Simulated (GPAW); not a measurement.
# As K ELNES/XANES of zinc-blende (GaAs)₁₋ₓ(InAs)ₓ at x = 0.25 from DFT

Aim: the As K edge in zinc-blende (GaAs)₁₋ₓ(InAs)ₓ at x = 0.25, one member of a composition series.

Method: X-ray absorption from dipole matrix elements to empty bands, plane-wave PAW PBE, in GPAW 26.7.0.

## (1) The structure

The cell holds 16 atoms: 6 Ga, 8 As and 2 In. Its edges and angles: a = 8.138 Å, b = 8.138 Å, c = 8.138 Å, α = 60.0°, β = 60.0°, γ = 60.0°. 16-atom zinc-blende cell, 2 of 8 Ga sites taken by In at random, lattice constants typed for the ends and interpolated (Vegard).

Structure file:

```cif
data_structure
_symmetry_space_group_name_H-M 'P 1'
_symmetry_Int_Tables_number 1
_cell_length_a 8.1377
_cell_length_b 8.1377
_cell_length_c 8.1377
_cell_angle_alpha 60.000
_cell_angle_beta 60.000
_cell_angle_gamma 60.000
_cell_volume 381.06
loop_
_atom_site_label
_atom_site_type_symbol
_atom_site_fract_x
_atom_site_fract_y
_atom_site_fract_z
_atom_site_occupancy
Ga1 Ga 0.99857 0.00059 0.00064 1
As2 As 0.12327 0.12842 0.12412 1
Ga3 Ga 0.99962 0.00171 0.50084 1
As4 As 0.12580 0.12717 0.62513 1
In5 In 0.99956 0.50292 0.00012 1
As6 As 0.12672 0.62254 0.12498 1
Ga7 Ga 0.00297 0.50083 0.49964 1
As8 As 0.12515 0.62568 0.62320 1
Ga9 Ga 0.50325 0.99817 0.00197 1
As10 As 0.62472 0.12767 0.12572 1
In11 In 0.49966 0.99824 0.49621 1
As12 As 0.62239 0.12471 0.62251 1
Ga13 Ga 0.50025 0.49945 0.99883 1
As14 As 0.62036 0.62259 0.12204 1
Ga15 Ga 0.50111 0.49861 0.49680 1
As16 As 0.62482 0.62886 0.62240 1
```

## (2) Relaxation

The cell was built by hand, so its atoms are relaxed first: near-edge features follow bond lengths closely.

relax.py reads:

```python
import numpy as np
from ase import Atoms
from ase.parallel import parprint, paropen
from gpaw import GPAW, PW, FermiDirac, Mixer, MixerDif, setup_paths
from ase.optimize import BFGS

atoms = Atoms('GaAsGaAsInAsGaAsGaAsInAsGaAsGaAs',
    cell=[[0, 5.75425, 5.75425],
     [5.75425, 0, 5.75425],
     [5.75425, 5.75425, 0]],
    scaled_positions=[[0.998574, 0.00059, 0.000643],
     [0.123272, 0.128417, 0.124123],
     [0.999625, 0.001714, 0.500835],
     [0.125797, 0.127169, 0.62513],
     [0.99956, 0.50292, 0.00012],
     [0.126724, 0.62254, 0.12498],
     [0.002974, 0.500829, 0.49964],
     [0.125155, 0.625682, 0.623201],
     [0.503253, 0.998166, 0.001965],
     [0.624725, 0.127666, 0.125722],
     [0.499663, 0.998236, 0.496208],
     [0.622388, 0.124711, 0.622511],
     [0.500248, 0.499452, 0.998827],
     [0.620357, 0.622585, 0.122036],
     [0.501106, 0.498611, 0.496798],
     [0.624819, 0.628863, 0.622399]],
    pbc=True)
atoms.calc = GPAW(legacy_gpaw=True, mode=PW(400, force_complex_dtype=True), xc='PBE', setups={},
    kpts={'size': (3, 3, 3), 'gamma': True}, occupations=FermiDirac(0.08),
    charge=0, mixer=Mixer(0.1, 5, 50), maxiter=150,
    convergence={'density': 0.0001, 'eigenstates': 1e-6}, txt='relax.txt')
steps = []
opt = BFGS(atoms, logfile='-')
opt.attach(lambda: steps.append([atoms.get_potential_energy(), float(np.linalg.norm(atoms.get_forces(), axis=1).max())]))
done = opt.run(fmax=0.05, steps=30)
out = dict(done=bool(done), steps=steps, frac=atoms.get_scaled_positions().tolist())
import json
with paropen('out.json', 'w') as f:
    json.dump(out, f)
```

Run with:

```console
OMP_NUM_THREADS=1 mpirun -n 4 gpaw python relax.py
```

Numbers of over 12 decimals in the logs are rounded to 6 here.

What it wrote:

```text
Input parameters:
  convergence: {density: 0.0001,
                eigenstates: 1e-06}
  kpts: {gamma: True,
         size: (3, 3, 3)}
  maxiter: 150
  mixer: {backend: pulay,
          beta: 0.1,
          method: separate,
          nmaxold: 5,
          weight: 50}
  mode: {ecut: 400.0,
         force_complex_dtype: True,
         name: pw}
  occupations: {fixmagmom: False,
                name: fermi-dirac,
[...]
Forces in eV/Ang:
[...]
14 Ga    0.00387   -0.00146   -0.01281
 15 As    0.01925   -0.02077    0.01253
Step     Time          Energy          fmax
BFGS:    0 02:13:11      -63.913543        1.930368
BFGS:    1 02:13:43      -64.154732        1.421643
BFGS:    2 02:14:19      -64.511465        0.197208
BFGS:    3 02:14:45      -64.516834        0.111121
BFGS:    4 02:15:04      -64.517899        0.074404
BFGS:    5 02:15:24      -64.518884        0.032534
[key lines of the parts left out:]
Converged after 6 iterations.
Dipole moment: (-26.625181, -26.289143, -26.791041) |e|*Ang
Free energy:    -64.518884
Fermi level: 5.10219
```

Elapsed: 3.1 min, on 4 MPI ranks of Arm Neoverse V1, shared host; peak memory 0.35 GiB.

In 5 steps the energy fell by 605 meV (energies extrapolated to zero smearing) and the largest force to 0.033 eV/Å. Atom 16 (As; the text counts from 1, the script from 0) is among those that moved most, by 0.12 Å.

## (3) The field without a hole

A plain self-consistent run shows whether there is a gap, which decides the set-up of the core-hole run.

scf.py reads:

```python
import numpy as np
from ase import Atoms
from ase.parallel import parprint, paropen
from gpaw import GPAW, PW, FermiDirac, Mixer, MixerDif, setup_paths
from gpaw.test import gen
setup_paths.insert(0, '.')
gen('As', name='nch1s', xcname='PBE', corehole=(1, 0, 0), write_xml=True)
from gpaw.mpi import world
world.barrier()

atoms = Atoms('GaAsGaAsInAsGaAsGaAsInAsGaAsGaAs',
    cell=[[0, 5.75425, 5.75425],
     [5.75425, 0, 5.75425],
     [5.75425, 5.75425, 0]],
    scaled_positions=[[0.0008334, 0.0000647, 0.0006685],
     [0.129677, 0.1131776, 0.1291787],
     [0.9989106, 0.002161, 0.4997516],
     [0.1104946, 0.1307577, 0.6302108],
     [0.9983845, 0.5021183, 0.9993261],
     [0.1294469, 0.6297677, 0.1293305],
     [0.0010689, 0.501083, 0.4998455],
     [0.13013, 0.6313656, 0.6107251],
     [0.5004598, 0.9997514, 0.9998963],
     [0.6303799, 0.1301996, 0.1098392],
     [0.4989023, 0.9996738, 0.498405],
     [0.628369, 0.1284456, 0.629138],
     [0.4994598, 0.5004958, 0.996533],
     [0.6101879, 0.6292708, 0.1276281],
     [0.500824, 0.4988885, 0.4980724],
     [0.6307019, 0.6109632, 0.6266168]],
    pbc=True)
atoms.calc = calc = GPAW(legacy_gpaw=True, mode=PW(400, force_complex_dtype=True), xc='PBE', setups={1: 'nch1s'},
    kpts={'size': (3, 3, 3), 'gamma': True}, occupations=FermiDirac(0.05),
    charge=0, mixer=Mixer(0.1, 5, 50), maxiter=150,
    convergence={'density': 0.0001, 'eigenstates': 1e-6}, txt='scf.txt')
energy = atoms.get_potential_energy() + calc.get_reference_energy()
ef = calc.get_fermi_level()
out = dict(energy=energy, fermi=ef, forces=atoms.get_forces().tolist())
parprint(f'all-electron energy {energy:.4f} eV, Fermi level {ef:.4f} eV')
ev = np.array([[calc.get_eigenvalues(k, s) for k in range(len(calc.get_ibz_k_points()))] for s in range(calc.get_number_of_spins())])
out['homo'], out['lumo'], out['counts'] = ev[ev < ef].max(), ev[ev > ef].min(), sorted(set((ev < ef).sum((0, 2)).tolist()))
out['filled'] = (ev[:, 0] < ef).sum(1).tolist()
import json
with paropen('out.json', 'w') as f:
    json.dump(out, f)
```

Run with:

```console
OMP_NUM_THREADS=1 mpirun -n 4 gpaw python scf.py
```

What it wrote:

```text
Input parameters:
  convergence: {density: 0.0001,
                eigenstates: 1e-06}
  kpts: {gamma: True,
         size: (3, 3, 3)}
  maxiter: 150
  mixer: {backend: pulay,
          beta: 0.1,
          method: separate,
          nmaxold: 5,
          weight: 50}
  mode: {ecut: 400.0,
         force_complex_dtype: True,
         name: pw}
  occupations: {fixmagmom: False,
                name: fermi-dirac,
                width: 0.05}
  setups: {1: nch1s}
  xc: PBE

Initialize ...

[... PAW data sets ...]

Reference energy: -1129282.658105  # eV

Spin-paired calculation

[... convergence settings ...]
Symmetries present (total): 1
  [... symmetry matrices ...]

27 k-points: 3 x 3 x 3 Monkhorst-Pack grid
14 k-points in the irreducible part of the Brillouin zone
       k-points in crystal coordinates                weights
   0:     0.00000000    0.00000000    0.00000000          1/27
   1:     0.00000000    0.00000000    0.33333333          2/27
   2:     0.00000000    0.33333333   -0.33333333          2/27
   3:     0.00000000    0.33333333    0.00000000          2/27
   4:     0.00000000    0.33333333    0.33333333          2/27
   5:     0.33333333   -0.33333333   -0.33333333          2/27
   6:     0.33333333   -0.33333333    0.00000000          2/27
   7:     0.33333333   -0.33333333    0.33333333          2/27
   8:     0.33333333    0.00000000   -0.33333333          2/27
   9:     0.33333333    0.00000000    0.00000000          2/27
          ...
  13:     0.33333333    0.33333333    0.33333333          2/27

Wave functions: Plane wave expansion
  Cutoff energy: 400.000 eV
  Number of coefficients (min, max): 6879, 6951
  Pulay-stress correction: 0.000000 eV/Ang^3 (de/decut=0.000000)
  Using FFTW library
  Wavefunction extrapolation:
    Improved wavefunction reuse through dual PAW basis

Occupation numbers: Fermi-Dirac:
  width: 0.0500  # eV

Eigensolver
   Davidson(niter=2)

Densities:
  Coarse grid: 40*40*40 grid
  Fine grid: 80*80*80 grid
  Total Charge: 0.000000

Density mixing:
  Method: separate
  Backend: pulay
  Linear mixing parameter: 0.1
  old densities: 5
  Width of damping distribution: 1.1
  Damping of long wavelength oscillations: 50

[... Hamiltonian set-up ...]
Number of atoms: 16
Number of atomic orbitals: 74
Number of bands in calculation: 55
Number of valence electrons: 84
Bands to converge: occupied

... initialized

Initializing position-dependent things.

Density initialized from atomic densities
Creating initial wave functions:
  55 bands from LCAO basis set

                                    In

                                         Ga

                             As In
                    Ga            Ga
                     As
                         Ga
                       As

             As            As

                   As
                       Ga
                     As
            As

       Ga

Atomic positions and initial magnetic moments

Positions:
   0 Ga     0.004219    0.008642    0.005168    ( 0.0000,  0.0000,  0.0000)
   1 As     1.394579    1.489520    1.397446    ( 0.0000,  0.0000,  0.0000)
   2 Ga     2.888131    8.623677    5.760416    ( 0.0000,  0.0000,  0.0000)
   3 As     4.378803    4.262204    1.388226    ( 0.0000,  0.0000,  0.0000)
   4 In     8.639686   11.495326    8.634268    ( 0.0000,  0.0000,  0.0000)
   5 As     4.368041    1.489070    4.368711    ( 0.0000,  0.0000,  0.0000)
   6 Ga     5.759593    2.882387    2.889508    ( 0.0000,  0.0000,  0.0000)
[...]
13 As     4.355385    4.245578    7.132155    ( 0.0000,  0.0000,  0.0000)
  14 Ga     5.736762    5.747900    5.752596    ( 0.0000,  0.0000,  0.0000)
  15 As     7.121345    7.234926    7.144851    ( 0.0000,  0.0000,  0.0000)

Unit cell:
           periodic     x           y           z      points  spacing
  1. axis:    yes    0.000000    5.754250    5.754250    40     0.1661
  2. axis:    yes    5.754250    0.000000    5.754250    40     0.1661
  3. axis:    yes    5.754250    5.754250    0.000000    40     0.1661

  Lengths:   8.137738   8.137738   8.137738
  Angles:   60.000000  60.000000  60.000000

Effective grid spacing dv^(1/3) = 0.1812

iter:   1   -65.501243
iter:   2   -65.122824   -2.23  -0.96
iter:   3   -64.581525   -1.64  -1.02
iter:   4   -64.542623   -3.09  -1.45
iter:   5   -64.547036c  -2.55  -1.60
iter:   6   -64.521932c  -3.04  -2.25
iter:   7   -64.514589c  -4.25  -2.23
iter:   8   -64.513514c  -4.31  -2.56
iter:   9   -64.514626c  -4.38  -2.83
iter:  10   -64.513318c  -4.90  -2.74
iter:  11   -64.513316c  -5.17  -3.34
iter:  12   -64.513258c  -6.21c -3.36
iter:  13   -64.513253c  -7.20c -3.84
iter:  14   -64.513256c  -7.16c -3.92
iter:  15   -64.513257c  -7.12c -4.00c

Converged after 15 iterations.

Dipole moment: (-26.619172, -26.282554, -26.784814) |e|*Ang

Energy contributions relative to reference atoms: (reference = -1129282.658105)

Kinetic:       +210.730188
Potential:     -188.069702
External:        +0.000000
XC:             -87.934235
Entropy (-ST):   -0.003532
Local:           +0.762258
SIC:             +0.000000
--------------------------
Free energy:    -64.515023
Extrapolated:   -64.513257

Showing only first 2 kpts
 Kpt  Band  Eigenvalues  Occupancy
  0    40      4.92135    1.91032
  0    41      4.92295    1.90754
  0    42      5.16717    0.27001
  0    43      5.77635    0.00000

  1    40      4.58164    1.99989
  1    41      4.58443    1.99989
  1    42      6.05346    0.00000
  1    43      6.30013    0.00000

Fermi level: 5.07429

Gap: 0.244 eV
Transition (v -> c):
  (s=0, k=0, n=41, [0.00, 0.00, 0.00]) -> (s=0, k=0, n=42, [0.00, 0.00, 0.00])
No difference between direct/indirect transitions

Forces in eV/Ang:
  0 Ga    0.00510   -0.00733    0.01231
  1 As    0.00883   -0.00244    0.00270
  2 Ga   -0.01359   -0.00023   -0.00454
  3 As   -0.02699    0.00105    0.00086
  4 In   -0.02212    0.01743   -0.00086
  5 As   -0.00920   -0.02437   -0.01310
  6 Ga   -0.00319    0.00291   -0.00240
[...]
13 As    0.01734    0.01363    0.01827
 14 Ga    0.00538   -0.00275   -0.01151
 15 As    0.01923   -0.02581    0.01507
Scalar-relativistic atomic PBE calculation for As (Arsenic, Z=33)
Core hole in 1s state (1s occupation: 2.0)
600 radial gridpoints.
|------------------------------------------------|
|------------------------------------------------|
[... the atom generator's iteration count ...]

Energy contributions:
-------------------------
Kinetic:    +2302.762658
XC:           -83.595879
Potential:  -4479.359419
-------------------------
Total:      -2260.192640

state      eigenvalue         ekin         rmax
-----------------------------------------------
1s^2.0 :  -430.411635   551.249601        0.030
2s^2.0 :   -54.613586   106.674080        0.170
2p^6.0 :   -47.910665   103.785672        0.136
3s^2.0 :    -6.990179    24.693859        0.522
3p^6.0 :    -4.913004    22.195959        0.521
3d^10.0:    -1.493755    17.032069        0.477
4s^2.0 :    -0.532368     3.019714        1.617
4p^3.0 :    -0.190938     1.759224        1.985
-----------------------------------------------
(units: Bohr and Hartree)

Generating PAW setup
Kinetic energy of the core from tauc = 2318.288972328952
Cutoffs:
rc(s)=2.000
rc(p)=2.000
rc(d)=2.000
rc(vbar)=1.800
rc(comp)=2.000
rc(nct)=2.000

Kinetic energy of the core states: 2291.445558
Charge: 0.0
Core electrons: 28.0
Valence electrons: 5.0
Pseudo-core charge: 1.207321
Shape function alpha=2.500
Pseudo-electron charge 6.663542
state    eigenvalue         norm
--------------------------------
4s(2) :    -0.532368     1.194216
*s    :     0.467632
4p(3) :    -0.190938     1.022597
*p    :     0.809062
*d    :     0.000000
--------------------------------

Diagonalizing with gridspacing h=0.050

state   all-electron     PAW
-------------------------------
4s:      -0.532368    -0.532674
4p:      -0.190938    -0.191179
*d:                    0.035724
*f:                    0.070513
-------------------------------
all-electron energy -1129347.1714 eV, Fermi level 5.0743 eV
```

The job ended after 54 s (4 MPI ranks; peak memory 0.36 GiB).

The mesh shows a gap of only 0.24 eV, so the system is treated as a metal and the core electron is put at the Fermi level (neutral cell).

## (4) Cell without a hole, the energy reference

The photon energy needs a difference of total energies, so the cell and mesh of the coming hole run are first run without a hole.

scf.py: that of step 3 with these lines changed.

```diff
@@ -32,3 +32,3 @@
 atoms.calc = calc = GPAW(legacy_gpaw=True, mode=PW(400, force_complex_dtype=True), xc='PBE', setups={1: 'nch1s'},
-    kpts={'size': (3, 3, 3), 'gamma': True}, occupations=FermiDirac(0.05),
+    kpts={'size': (3, 3, 3), 'gamma': True}, occupations=FermiDirac(0.1),
     charge=0, mixer=Mixer(0.1, 5, 50), maxiter=150,
```

What it wrote:

```text
Input parameters:
  convergence: {density: 0.0001,
                eigenstates: 1e-06}
  kpts: {gamma: True,
         size: (3, 3, 3)}
  maxiter: 150
  mixer: {backend: pulay,
          beta: 0.1,
          method: separate,
          nmaxold: 5,
          weight: 50}
  mode: {ecut: 400.0,
         force_complex_dtype: True,
         name: pw}
  occupations: {fixmagmom: False,
                name: fermi-dirac,
[...]
4s(2) :    -0.532368     1.194216
*s    :     0.467632
4p(3) :    -0.190938     1.022597
*p    :     0.809062
*d    :     0.000000
--------------------------------

Diagonalizing with gridspacing h=0.050

state   all-electron     PAW
-------------------------------
4s:      -0.532368    -0.532674
4p:      -0.190938    -0.191179
*d:                    0.035724
*f:                    0.070513
-------------------------------
all-electron energy -1129347.1707 eV, Fermi level 5.1293 eV
[key lines of the parts left out:]
Converged after 15 iterations.
Dipole moment: (-26.625861, -26.289141, -26.791613) |e|*Ang
Free energy:    -64.521084
Fermi level: 5.12934
```

It took 54 s on 4 MPI ranks; peak memory 0.36 GiB; 3.6 min of CPU time.

Reference energy: -1129347.171 eV with the cores included.

[end of part 1 of 3]

[Banner, clock and machine lines of the logs are left out without a mark of their own.]

[Logs are printed without paths, hosts, clocks, repeated set-up lines and the standing remarks that a program may print on its own settings, such as how far it seeks lower states.]

[Hosts, paths, dates, database ids (printed as entryN), source tags and the programs' standing remarks are cut or masked in the printed files.]

[Lists of maxima count a maximum above −3 eV only where it reaches 4 % of the highest in the window and stands out from its surroundings by 2 % of it (1.5 % where it reaches 55 %); shoulders and weaker maxima are passed over, and of the rest the first, up to two pre-edge ones and the few strongest are named.]
